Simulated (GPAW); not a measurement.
# Work function of 1T-BiSI monolayer at several levels

Aim: the work function of both faces of 1T-BiSI monolayer, and its spread over functionals and bases. Where a layer proves gapped, the work function hangs on where the smearing puts the Fermi level, and the band edges take its place.

Main program and level: GPAW 26.7.0; GPAW, PAW setups; layer in a repeated cell with vacuum, relaxation of atoms and in-plane cell, in the first sound run; inputs show where later runs differ.

Report form: the programs' logs are mostly left out.

## Step 1: The starting structure

The cell holds 3 atoms: 1 I, 1 Bi and 1 S. Cell: a = 4.237 Å, b = 4.237 Å, c = 18.971 Å, α = 90.0°, β = 90.0°, γ = 120.0°. Vacuum lies along c.

## Step 2: Relaxing the atoms

The atoms are relaxed first, since the surface dipole, and with it the work function, follows the positions of the outer layers.

The input, run.py:

```python
import json
import numpy as np
from ase import Atoms
from ase.filters import FrechetCellFilter
from ase.optimize import BFGS
from gpaw import GPAW, PW

slab = Atoms(
    ['I', 'Bi', 'S'],
    positions=[
        [2.11850, 1.22312, 8.00000],
        [0.00000, 0.00000, 9.84917],
        [-0.00000, 2.44623, 10.97129]],
    cell=[[4.237, 0.0, 0.0], [-2.1185, 3.66935, 0.0], [0.0, 0.0, 18.9713]],
    pbc=[True, True, True])

slab.calc = GPAW(mode=PW(600), xc='PBE', kpts={'size': (9, 9, 1), 'gamma': True},
                 occupations={'name': 'fermi-dirac', 'width': 0.05}, nbands='160%',
                 convergence={'density': 1e-05}, maxiter=200,
                 symmetry={'tolerance': 1e-3}, txt='slab.txt')
result = {}
# The in-plane cell is free; stress needs a cell that repeats along all three vectors
path = []
opt = BFGS(FrechetCellFilter(slab, mask=[1, 1, 0, 0, 0, 1]), maxstep=0.2)
opt.attach(lambda: path.append((slab.get_potential_energy(), slab.positions.tolist(), slab.get_forces().tolist())))
result['relaxed'] = bool(opt.run(fmax=0.02, steps=45))
result['path'] = path
result['cell'] = slab.cell.tolist()
print('in-plane lattice', slab.cell.cellpar().round(4)[[0, 1, 5]])
energy = slab.get_potential_energy()
fermi = slab.calc.get_fermi_level()
v = slab.calc.get_electrostatic_potential().mean((0, 1)) - fermi
n = slab.calc.get_pseudo_density().mean((0, 1))
L = slab.cell[2, 2]
z = np.arange(len(v)) * L / len(v)
low, high = slab.positions[:, 2].min(), slab.positions[:, 2].max()
below, above = np.interp([low - 5.8, high + 5.8], z, v)
slopes = [np.interp(x, z, np.gradient(v, z)) for x in (low - 5.8, high + 5.8)]
eps = np.array([[slab.calc.get_eigenvalues(k, s) for k in range(len(slab.calc.get_ibz_k_points()))]
                for s in range(slab.calc.get_number_of_spins())]) - fermi
top, bottom = eps[eps < 0].max(), eps[eps > 0].min()
dipole = slab.get_dipole_moment()[2]
print(f'energy {energy:.4f} eV, Fermi level {fermi:.4f} eV, dipole {dipole:.5f} e A')
print(f'potential 5.8 A off the faces, from the Fermi level: lower {below:.4f} eV, upper {above:.4f} eV')
print(f'slope of the potential there: lower {slopes[0]:.5f}, upper {slopes[1]:.5f} eV/A')
print(f'nearest levels on the mesh: {top:.4f} and {bottom:.4f} eV')
print('magnetic moment', round(slab.get_magnetic_moment(), 3))
result.update(energy=energy, fermi=fermi, dipole=dipole, below=below, above=above, slopes=slopes, edges=[top, bottom],
              z=z.tolist(), v=v.tolist(), n=n.tolist(), positions=slab.positions.tolist(),
              forces=slab.get_forces(apply_constraint=False).tolist(), moments=slab.get_magnetic_moments().tolist())
json.dump(result, open('result.json', 'w'))
```

Run with:

```sh
> OMP_NUM_THREADS=1 OPENBLAS_NUM_THREADS=1 python run.py
```

The job ended after 7.7 min (1 thread of Arm Neoverse V1, shared host; peak memory 0.42 GiB).

This step gave:

- dipole along the normal: -0.04856 e·Å
- levels nearest the Fermi level on the mesh: -1.033, 0.9009 eV from the Fermi level

The electrostatic potential energy of an electron (without an applied field's), less the Fermi level, planar mean by z:

z (Å), electrostatic potential energy of an electron (without an applied field's), less the Fermi level, planar mean (eV) and a bar from the least value:
```
        0        5.3 ##############################
        1        5.3 ##############################
        2        5.2 ##############################
        3        5.2 ##############################
        4        5.2 ##############################
        5        5.1 ##############################
        6        4.8 #############################
        7       -0.9 ####################
        8      -10.1 ######
        9       -1.3 ####################
       10      -14.3 
       11       -8.7 ########
       12        2.6 ##########################
       13        5.3 ##############################
       14        5.4 ##############################
       15        5.4 ##############################
       16        5.4 ##############################
       17        5.4 ##############################
       18        5.3 ##############################
```

The pseudo valence density, planar mean oscillates, so the rows of the table below give means over windows of 0.5 Å about each position, cut where the curve ends. Its maxima inside the range that stand out by 2 % of the span (Å: e/Å³): 7.20: 0.254, 8.26: 0.273, 9.84: 0.963. Its minima: 7.73: 0.123, 8.78: 0.181.

Pseudo valence density, planar mean against z; means over each step:

| z (Å) | pseudo valence density, planar mean (e/Å³) |
| --- | --- |
| 4.0 | 4.3e-5 |
| 4.5 | 1.9e-4 |
| 5.0 | 8.9e-4 |
| 5.5 | 0.00407 |
| 6.0 | 0.0183 |
| 6.5 | 0.0742 |
| 7.0 | 0.200 |
| 7.5 | 0.183 |
| 8.0 | 0.214 |
| 8.5 | 0.227 |
| 9.0 | 0.209 |
| 9.5 | 0.535 |
| 10.0 | 0.836 |
| 10.5 | 0.442 |
| 11.0 | 0.312 |
| 11.5 | 0.246 |
| 12.0 | 0.135 |
| 12.5 | 0.0374 |
| 13.0 | 0.00823 |
| 13.5 | 0.00177 |
| 14.0 | 3.9e-4 |
| 14.5 | 8.5e-5 |

The relaxation lowered the energy of the cell by 0.356 eV (energies extrapolated to zero smearing; the optimiser's log prints free energies). The largest force left on a free atom is 0.0044 eV/Å.

## Step 3: The slab's potential

With the geometry fixed, the planar mean of the potential gives the vacuum level on each side.

This step: GPAW, PAW setups; slab in vacuum (GPAW 26.7.0).

The cell differs from the one that the last finished run ended in (c 18.971 → 19.520 Å).

run.py, as its differences from that of step 2:

```diff
@@ -3,4 +3,2 @@
 from ase import Atoms
-from ase.filters import FrechetCellFilter
-from ase.optimize import BFGS
 from gpaw import GPAW, PW
@@ -10,21 +8,14 @@
     positions=[
-        [2.11850, 1.22312, 8.00000],
-        [0.00000, 0.00000, 9.84917],
-        [-0.00000, 2.44623, 10.97129]],
-    cell=[[4.237, 0.0, 0.0], [-2.1185, 3.66935, 0.0], [0.0, 0.0, 18.9713]],
-    pbc=[True, True, True])
+        [2.09468, 1.20936, 8.00000],
+        [-0.00000, 0.00000, 10.18494],
+        [0.00000, 2.41872, 11.52005]],
+    cell=[[4.18935, -0.0, 0.0], [-2.09468, 3.62808, 0.0], [0.0, 0.0, 19.52]],
+    pbc=[True, True, False])
 
-slab.calc = GPAW(mode=PW(600), xc='PBE', kpts={'size': (9, 9, 1), 'gamma': True},
+slab.calc = GPAW(mode=PW(400), xc='PBE', kpts={'size': (9, 9, 1), 'gamma': True},
                  occupations={'name': 'fermi-dirac', 'width': 0.05}, nbands='160%',
                  convergence={'density': 1e-05}, maxiter=200,
+                 poissonsolver={'dipolelayer': 'xy'},
                  symmetry={'tolerance': 1e-3}, txt='slab.txt')
 result = {}
-# The in-plane cell is free; stress needs a cell that repeats along all three vectors
-path = []
-opt = BFGS(FrechetCellFilter(slab, mask=[1, 1, 0, 0, 0, 1]), maxstep=0.2)
-opt.attach(lambda: path.append((slab.get_potential_energy(), slab.positions.tolist(), slab.get_forces().tolist())))
-result['relaxed'] = bool(opt.run(fmax=0.02, steps=45))
-result['path'] = path
-result['cell'] = slab.cell.tolist()
-print('in-plane lattice', slab.cell.cellpar().round(4)[[0, 1, 5]])
 energy = slab.get_potential_energy()
```

Elapsed: 26 s, on 1 thread; peak memory 0.22 GiB.

This step gave:

```
dipole along the normal                    : -0.03471 e·Å
levels nearest the Fermi level on the mesh : -1.020, 0.9131 eV from the Fermi level
upper work function                        : 5.524 eV
lower work function                        : 5.109 eV
upper ionisation energy                    : 6.544 eV
```

Table of electrostatic potential energy of an electron (without an applied field's), less the Fermi level, planar mean by z:

z (Å), electrostatic potential energy of an electron (without an applied field's), less the Fermi level, planar mean (eV) and a bar from the least value:
```
        0        5.3 ##############################
        1        5.1 #############################
        2        5.1 #############################
        3        5.1 #############################
        4        5.1 #############################
        5        5.1 #############################
        6        5.0 #############################
        7        2.5 #########################
        8      -13.7 
        9       -0.2 #####################
       10      -13.1 #
       11       -6.0 ############
       12       -1.1 ####################
       13        5.2 #############################
       14        5.5 ##############################
       15        5.5 ##############################
       16        5.5 ##############################
       17        5.5 ##############################
       18        5.5 ##############################
       19        5.5 ##############################
```

The pseudo valence density, planar mean oscillates, so the rows of the table below give means over windows of 1 Å about each position, cut where the curve ends. Its maxima inside the range that stand out by 2 % of the span (Å: e/Å³): 7.5: 0.254, 8.5: 0.274, 10.2: 0.978. Its minima: 7.9: 0.129, 9.2: 0.180.

Pseudo valence density, planar mean against z; means over each step:

z (Å), pseudo valence density, planar mean (e/Å³) and a bar:
```
        4      0.000 
        5      0.000 
        6      0.010 
        7      0.128 ######
        8      0.197 #########
        9      0.218 ##########
       10      0.665 ##############################
       11      0.396 ##################
       12      0.199 #########
       13      0.027 #
       14      0.001 
       15      0.000
```

The layer is gapped, so the Fermi level lies somewhere inside the gap, set by smearing and numerics, and these work functions are no property of the material; the band edges below the vacuum level are. The potential is flat to 1.4e-4 eV/Å where it is read, so the vacuum is wide enough.

## Step 4: Self-consistent run: xc = "vdW-DF2"

The same geometry under vdW-DF2, to see how far the functional moves the levels against the vacuum (the van der Waals functionals take revPBE setups).

run.py, as its differences from that of step 3:

```diff
@@ -14,3 +14,3 @@
 
-slab.calc = GPAW(mode=PW(400), xc='PBE', kpts={'size': (9, 9, 1), 'gamma': True},
+slab.calc = GPAW(mode=PW(400), xc='vdW-DF2', kpts={'size': (9, 9, 1), 'gamma': True},
                  occupations={'name': 'fermi-dirac', 'width': 0.05}, nbands='160%',
```

The job ended after 36 s (1 thread; peak memory 0.42 GiB).

Numbers from this step:

```yaml
dipole_along_the_normal: -0.03602 e·Å
levels_nearest_the_fermi_level_on_the_mesh: -1.013, 0.9214 eV from the Fermi level
upper_work_function: 5.890 eV
lower_work_function: 5.461 eV
upper_ionisation_energy: 6.904 eV
```

The electrostatic potential energy of an electron (without an applied field's), less the Fermi level, planar mean by z:

z (Å), electrostatic potential energy of an electron (without an applied field's), less the Fermi level, planar mean (eV) and a bar from the least value:
```
        0        5.7 ##############################
        1        5.5 #############################
        2        5.5 #############################
        3        5.5 #############################
        4        5.5 #############################
        5        5.5 #############################
        6        5.3 #############################
        7        2.7 #########################
        8      -13.7 
        9       -0.4 ####################
       10      -13.3 #
       11       -6.0 ############
       12       -1.0 ###################
       13        5.5 #############################
       14        5.9 ##############################
       15        5.9 ##############################
       16        5.9 ##############################
       17        5.9 ##############################
       18        5.9 ##############################
       19        5.9 ##############################
```

The pseudo valence density, planar mean oscillates, so the rows of the table below give means over windows of 1 Å about each position, cut where the curve ends. Its maxima inside the range that stand out by 2 % of the span (Å: e/Å³): 7.5: 0.254, 8.5: 0.274, 10.2: 0.977. Its minima: 7.9: 0.129, 9.2: 0.179.

Pseudo valence density, planar mean against z; means over each step:

z (Å), pseudo valence density, planar mean (e/Å³) and a bar:
```
        4      0.000 
        5      0.001 
        6      0.010 
        7      0.128 ######
        8      0.197 #########
        9      0.218 ##########
       10      0.664 ##############################
       11      0.396 ##################
       12      0.200 #########
       13      0.027 #
       14      0.001 
       15      0.000
```

Force by atom:

| atom | x (eV/Å) | y (eV/Å) | z (eV/Å) | size |
| --- | --- | --- | --- | --- |
| I1 | 0.000 | 0.000 | -0.603 | 0.603 |
| Bi2 | 0.000 | 0.000 | 0.062 | 0.062 |
| S3 | 0.000 | 0.000 | 0.542 | 0.542 |

The highest filled level lies 1.01 eV under the Fermi level, so the ionisation energy from the upper face is 5.890 + 1.01 = 6.904 eV, against 6.544 eV in the base run.

## Step 5: Self-consistent run: xc = "RPBE"

The same geometry under RPBE, to see how far the functional moves the levels against the vacuum.

run.py, as its differences from that of step 4:

```diff
@@ -14,3 +14,3 @@
 
-slab.calc = GPAW(mode=PW(400), xc='vdW-DF2', kpts={'size': (9, 9, 1), 'gamma': True},
+slab.calc = GPAW(mode=PW(400), xc='RPBE', kpts={'size': (9, 9, 1), 'gamma': True},
                  occupations={'name': 'fermi-dirac', 'width': 0.05}, nbands='160%',
```

Run time: 26 s. Hardware: 1 thread; peak memory 0.22 GiB.

Numbers from this step:

| Item | Value |
| --- | --- |
| dipole along the normal | -0.03510 e·Å |
| levels nearest the Fermi level on the mesh | -1.063, 0.9450 eV from the Fermi level |
| upper work function | 5.408 eV |
| lower work function | 4.989 eV |
| upper ionisation energy | 6.470 eV |

Table of electrostatic potential energy of an electron (without an applied field's), less the Fermi level, planar mean by z:

| z (Å) | electrostatic potential energy of an electron (without an applied field's), less the Fermi level, planar mean (eV) |
| --- | --- |
| 0.0 | 5.20 |
| 0.5 | 4.99 |
| 1.0 | 4.99 |
| 1.5 | 4.99 |
| 2.0 | 4.99 |
| 2.5 | 4.99 |
| 3.0 | 4.99 |
| 3.5 | 4.99 |
| 4.0 | 4.99 |
| 4.5 | 4.99 |
| 5.0 | 4.98 |
| 5.5 | 4.96 |
| 6.0 | 4.85 |
| 6.5 | 4.39 |
| 7.0 | 2.38 |
| 7.5 | -4.96 |
| 8.0 | -13.8 |
| 8.5 | -5.80 |
| 9.0 | -0.394 |
| 9.5 | -3.84 |
| 10.0 | -13.3 |
| 10.5 | -11.6 |
| 11.0 | -6.14 |
| 11.5 | -10.4 |
| 12.0 | -1.27 |
| 12.5 | 3.86 |
| 13.0 | 5.07 |
| 13.5 | 5.33 |
| 14.0 | 5.39 |
| 14.5 | 5.40 |
| 15.0 | 5.41 |
| 15.5 | 5.41 |
| 16.0 | 5.41 |
| 16.5 | 5.41 |
| 17.0 | 5.41 |
| 17.5 | 5.41 |
| 18.0 | 5.41 |
| 18.5 | 5.41 |
| 19.0 | 5.41 |

The highest filled level lies 1.06 eV under the Fermi level, so the ionisation energy from the upper face is 5.408 + 1.06 = 6.470 eV, against 6.544 eV in the base run.

## Step 6: OptPBE vdW: xc = "optPBE-vdW"

The same geometry under optPBE-vdW, to see how far the functional moves the levels against the vacuum (the van der Waals functionals take revPBE setups).

run.py, as its differences from that of step 5:

```diff
@@ -14,3 +14,3 @@
 
-slab.calc = GPAW(mode=PW(400), xc='RPBE', kpts={'size': (9, 9, 1), 'gamma': True},
+slab.calc = GPAW(mode=PW(400), xc='optPBE-vdW', kpts={'size': (9, 9, 1), 'gamma': True},
                  occupations={'name': 'fermi-dirac', 'width': 0.05}, nbands='160%',
```

Elapsed: 36 s, on 1 thread; peak memory 0.42 GiB.

This step gave:

```yaml
dipole_along_the_normal: -0.03492 e·Å
levels_nearest_the_fermi_level_on_the_mesh: -1.028, 0.9362 eV from the Fermi level
upper_work_function: 5.723 eV
lower_work_function: 5.307 eV
upper_ionisation_energy: 6.751 eV
```

Electrostatic potential energy of an electron (without an applied field's), less the Fermi level, planar mean against z:

| z (Å) | electrostatic potential energy of an electron (without an applied field's), less the Fermi level, planar mean (eV) |
| --- | --- |
| 0 | 5.51 |
| 1 | 5.31 |
| 2 | 5.31 |
| 3 | 5.31 |
| 4 | 5.31 |
| 5 | 5.30 |
| 6 | 5.15 |
| 7 | 2.61 |
| 8 | -13.7 |
| 9 | -0.276 |
| 10 | -13.2 |
| 11 | -6.00 |
| 12 | -1.07 |
| 13 | 5.35 |
| 14 | 5.70 |
| 15 | 5.72 |
| 16 | 5.72 |
| 17 | 5.72 |
| 18 | 5.72 |
| 19 | 5.72 |

The highest filled level lies 1.03 eV under the Fermi level, so the ionisation energy from the upper face is 5.723 + 1.03 = 6.751 eV, against 6.544 eV in the base run.

## Step 7: Self-consistent run: xc = "LDA"

The same geometry under LDA, to see how far the functional moves the levels against the vacuum.

run.py, as its differences from that of step 6:

```diff
@@ -14,3 +14,3 @@
 
-slab.calc = GPAW(mode=PW(400), xc='optPBE-vdW', kpts={'size': (9, 9, 1), 'gamma': True},
+slab.calc = GPAW(mode=PW(400), xc='LDA', kpts={'size': (9, 9, 1), 'gamma': True},
                  occupations={'name': 'fermi-dirac', 'width': 0.05}, nbands='160%',
```

The job ended after 25 s (1 thread; peak memory 0.21 GiB).

This step gave:

| Property | Result |
| --- | --- |
| dipole along the normal | -0.03199 e·Å |
| levels nearest the Fermi level on the mesh | -0.9515, 0.8481 eV from the Fermi level |
| upper work function | 5.793 eV |
| lower work function | 5.411 eV |
| upper ionisation energy | 6.744 eV |

The highest filled level lies 0.951 eV under the Fermi level, so the ionisation energy from the upper face is 5.793 + 0.951 = 6.744 eV, against 6.544 eV in the base run.

(Part 1 of 2 ends here.)

[Logs are printed without paths, hosts, clocks, repeated set-up lines and the standing remarks that a program may print on its own settings, such as how far it seeks lower states.]

[Hosts, paths, dates, database ids (printed as entryN), source tags and the programs' standing remarks are cut or masked in the printed files.]
